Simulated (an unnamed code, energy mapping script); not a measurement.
# MnS in the zinc-blende structure: J from the energies of magnetic orders, part 2 of 2

Aim: the exchange couplings of MnS in the zinc-blende structure from the energies of a few collinear orders, and the ordering temperature that they give.

PBE with U on Mn d by linear response, ortho-atomic projectors; plane waves, U on orthogonalised atomic orbitals unless named otherwise, collinear spin, no spin–orbit coupling.

So far. Step 11 (Uncompensated ++− start in cell D (6 atoms)): The run ends ferrimagnetic, 53.29 meV a magnetic atom below the parallel order of its cell. Step 12 (Run 9 (parallel; cell E, 6 atoms)): The run ends ferromagnetic. For each magnetic atom its energy differs from the parallel run of the first cell by -0.08 meV, an error that one common reference would have brought in.

## Step 13: Run 10 (uncompensated ++−; cell E, 6 atoms)

This order reverses 5.33 of the 12 neighbours at 4.07 Å, 1.33 of the 6 neighbours at 5.75 Å and 16 of the 24 neighbours at 7.05 Å, counted for an average magnetic atom.

input.yaml reads:

```yaml
crystal:
  lattice:
    - [0.0, 2.876820651, 2.876820651]
    - [0.0, 2.876820651, -2.876820651]
    - [-8.630461953, -2.876820651, 0.0]
  atoms:
    - { symbol: Mn, position: [0.0, 0.0, 0.0], spin: 4.5 }
    - { symbol: Mn, position: [0.333333333, 0.333333333, 0.666666667], spin: 4.5 }
    - { symbol: Mn, position: [0.666666667, 0.666666667, 0.333333333], spin: -4.5 }
    - { symbol: S, position: [0.416666667, 0.916666667, 0.833333333] }
    - { symbol: S, position: [0.75, 0.25, 0.5] }
    - { symbol: S, position: [0.083333333, 0.583333333, 0.166666667] }
magnetization:
  spin_polarized: true
kpoints:
  mp_grid: { grid: [7, 7, 7] }
hamiltonian:
  xc: pbe
  hubbard:
    sites:
      - { species: Mn, l: d, u_eff: 4.17 }
      - { site: 0, l: d, u_eff: 4.17, starting_ns: [{ spin: up, occupation_matrix: mn1_major }, { spin: down, occupation_matrix: mn1_minor }] }
      - { site: 1, l: d, u_eff: 4.17, starting_ns: [{ spin: up, occupation_matrix: mn1_major }, { spin: down, occupation_matrix: mn1_minor }] }
      - { site: 2, l: d, u_eff: 4.17, starting_ns: [{ spin: up, occupation_matrix: mn1_minor }, { spin: down, occupation_matrix: mn1_major }] }
    projectors: ortho-atomic
    occupation_matrices:
      mn1_major:
        matrix:
          - [0.997, 0.0, 0.0, 0.0, 0.0]
          - [0.0, 0.995, 0.0, 0.0, 0.0]
          - [0.0, 0.0, 0.995, 0.0, 0.0]
          - [0.0, 0.0, 0.0, 0.997, 0.0]
          - [0.0, 0.0, 0.0, 0.0, 0.995]
      mn1_minor:
        matrix:
          - [0.021, 0.0, 0.0, 0.0, 0.0]
          - [0.0, 0.068, 0.0, 0.0, 0.0]
          - [0.0, 0.0, 0.068, 0.0, 0.0]
          - [0.0, 0.0, 0.0, 0.021, 0.0]
          - [0.0, 0.0, 0.0, 0.0, 0.068]
scf:
  occupations: { method: fermi_dirac, width: 0.05 }
output:
  eigenvalues: true
```

Run with:

```sh
dft run input.yaml --threads 4 --pin off --max-ram 8192MiB --backend cpu --events-out ev --progress --plain --runs-dir out
```

Wall time 18 s (4 threads of Arm Neoverse V2, shared host); peak memory 0.72 GiB.

The run ends ferrimagnetic, 42.72 meV a magnetic atom below the parallel order of its cell.

## Step 14: From energies to couplings

Each energy difference is a sum of couplings weighted by the pairs that the order reverses. A few near shells are fitted to the differences by least squares. Energies are those extrapolated to zero occupation width, not the free energies F.

The orders side by side; each is measured from the parallel order in the same cell and on the same mesh:

```
                      order  atoms  energy (meV a magnetic atom)  moments (μB)  moments kept as typed  opposed neighbours at 4.07, 5.75, 7.05 Å
         parallel in cell A      4                          0.00          4.43                    yes                                   0, 0, 0
   compensated +− in cell A      4                        -48.26          4.39                    yes                                  6, 6, 12
         parallel in cell B      4                          0.00          4.43                    yes                                   0, 0, 0
   compensated +− in cell B      4                        -62.88          4.38                    yes                                  8, 0, 16
         parallel in cell C      6                          0.00          4.43                    yes                                   0, 0, 0
uncompensated ++− in cell C      6                        -32.65  4.39 to 4.41                    yes                                  4, 4, 12
         parallel in cell D      6                          0.00          4.43                    yes                                   0, 0, 0
uncompensated ++− in cell D      6                        -53.29  4.37 to 4.40                    yes                             6.67, 2.67, 8
         parallel in cell E      6                          0.00          4.43                    yes                                   0, 0, 0
uncompensated ++− in cell E      6                        -42.72  4.38 to 4.41                    yes                            5.33, 1.33, 16
```

Fitted to E = −Σ J e·e over ordered pairs of unit vectors (J > 0 favours parallel moments):

```
 pair  distance (Å)  neighbours  J (meV)
Mn–Mn          4.07          12    -3.91
Mn–Mn          5.75           6   -0.100
Mn–Mn          7.05          24  -0.0161
```

Adding the shell at 8.14 Å gives -3.9, -0.094, -0.014 and -0.041 meV and a mean-field temperature of 120 K.

In mean field these couplings order at 119 K, and give a Curie–Weiss temperature of -371 K.

## Step 15: Monte Carlo

Mean field ignores fluctuations and overstates the ordering temperature, so the model is also sampled. The heat capacity peaks where order sets in.

Classical unit spins with these couplings on 8×8×4 copies of a cell that holds the lowest order (512 spins), heat-bath sweeps, cooled from random directions, 1009 sweeps to settle and 3027 measured at each temperature, averaged over 4 runs.

```
T (K)  order along the lowest pattern  net moment  heat capacity (k_B a spin)
 14.2                            0.10        0.01                        1.04
 24.3                            0.11        0.01                        1.11
 39.5                            0.18        0.01                        1.71
 49.6                            0.11        0.01                        1.06
 59.7                            0.09        0.01                        0.85
 74.9                            0.08        0.02                        0.65
 85.0                            0.07        0.02                        0.57
 95.1                            0.07        0.02                        0.47
  105                            0.07        0.02                        0.43
  120                            0.06        0.02                        0.36
  130                            0.06        0.02                        0.34
```

The smoothed heat capacity peaks at 37.8 K. The order column follows one pattern alone; equivalent domains or another pattern share the rest.

## Step 16: Against another level

The first set of orders, under PBE+U (4 eV), took 9.2 min of CPU time summed over its finished orders (seed run apart), these 8.7 min, beside 20 min for the response run.

```
                           quantity  this set  first set
                   J at 4.07 Å, meV     -3.91      -4.11
                   J at 5.75 Å, meV    -0.100     -0.105
                   J at 7.05 Å, meV   -0.0161    -0.0175
ordering temperature, mean field, K       119        124
 heat-capacity peak, Monte Carlo, K      37.8       39.7
```

The coupling that led in the first set goes from -4.11 to -3.91 meV.

## Step 17: What came out

| Property | Result |
| --- | --- |
| lowest order tried | compensated +− in cell B |
| largest fitted value, Mn–Mn at 4.07 Å | -3.91 meV |
| ordering temperature, mean field | 119 K |
| heat-capacity peak, Monte Carlo | 37.8 K |

In words: Of the orders tried, MnS in the zinc-blende structure prefers the order “compensated +− in cell B” under PBE+U (4.17 eV, computed), with 8 of 12 neighbours at 4.07 Å, 0 of 6 neighbours at 5.75 Å and 16 of 24 neighbours at 7.05 Å opposed, and the heat capacity of the fitted model peaks near 38 K (Monte Carlo, classical spins). The model's best pattern is not among the orders that were run. The coupling at 4.07 Å is 0.95 times that of the first set, at 3.1 times the CPU time. The largest fitted coupling is the Mn–Mn pair at 4.07 Å, antiferromagnetic at -3.9 meV, across a ligand at about 109°. The orders also reverse pairs at 8.14 Å, which are not fitted, so the fitted values hold their part too. With 5 differences for 3 couplings the fit misses by 0.31 meV at most, a small part of the spread. In the fitted orders moments change by up to 1.6 % against the parallel run of the same cell, so their size stays put. Monte Carlo puts the peak at 0.32 of the mean-field temperature, low enough to point to frustration or weakly coupled layers or chains. In tests on simple cubic and body-centred models such peaks lay 5 to 6 % under the bulk value. On cooling, the order along the one computed pattern stays at or under 0.20: the model settles in an equivalent domain, a degenerate mixture or another order. The Curie–Weiss temperature is 9.8 times the peak temperature in size, a mark of frustration. The parallel order holds 5 μB a magnetic atom, spin 2.5; the common factor (S+1)/S would raise the classical 37.8 K to 52.9 K, a correction that often overshoots. The cell was built from a prototype and relaxed; a distortion that needs a larger cell, or another structure that the compound may prefer, is not captured.

[Logs and program files are shortened in this print: banners, set-up blocks, solver, clock and traceback lines can be left out without a mark of their own.]

[Logs are printed without paths, hosts, clocks, repeated set-up lines and the standing remarks that a program may print on its own settings, such as how far it seeks lower states.]

[Hosts, paths, dates, database ids (printed as entryN), source tags and the programs' standing remarks are cut or masked in the printed files.]

[Where a cell is said to come from a database of computed structures, the database is the Materials Project.]
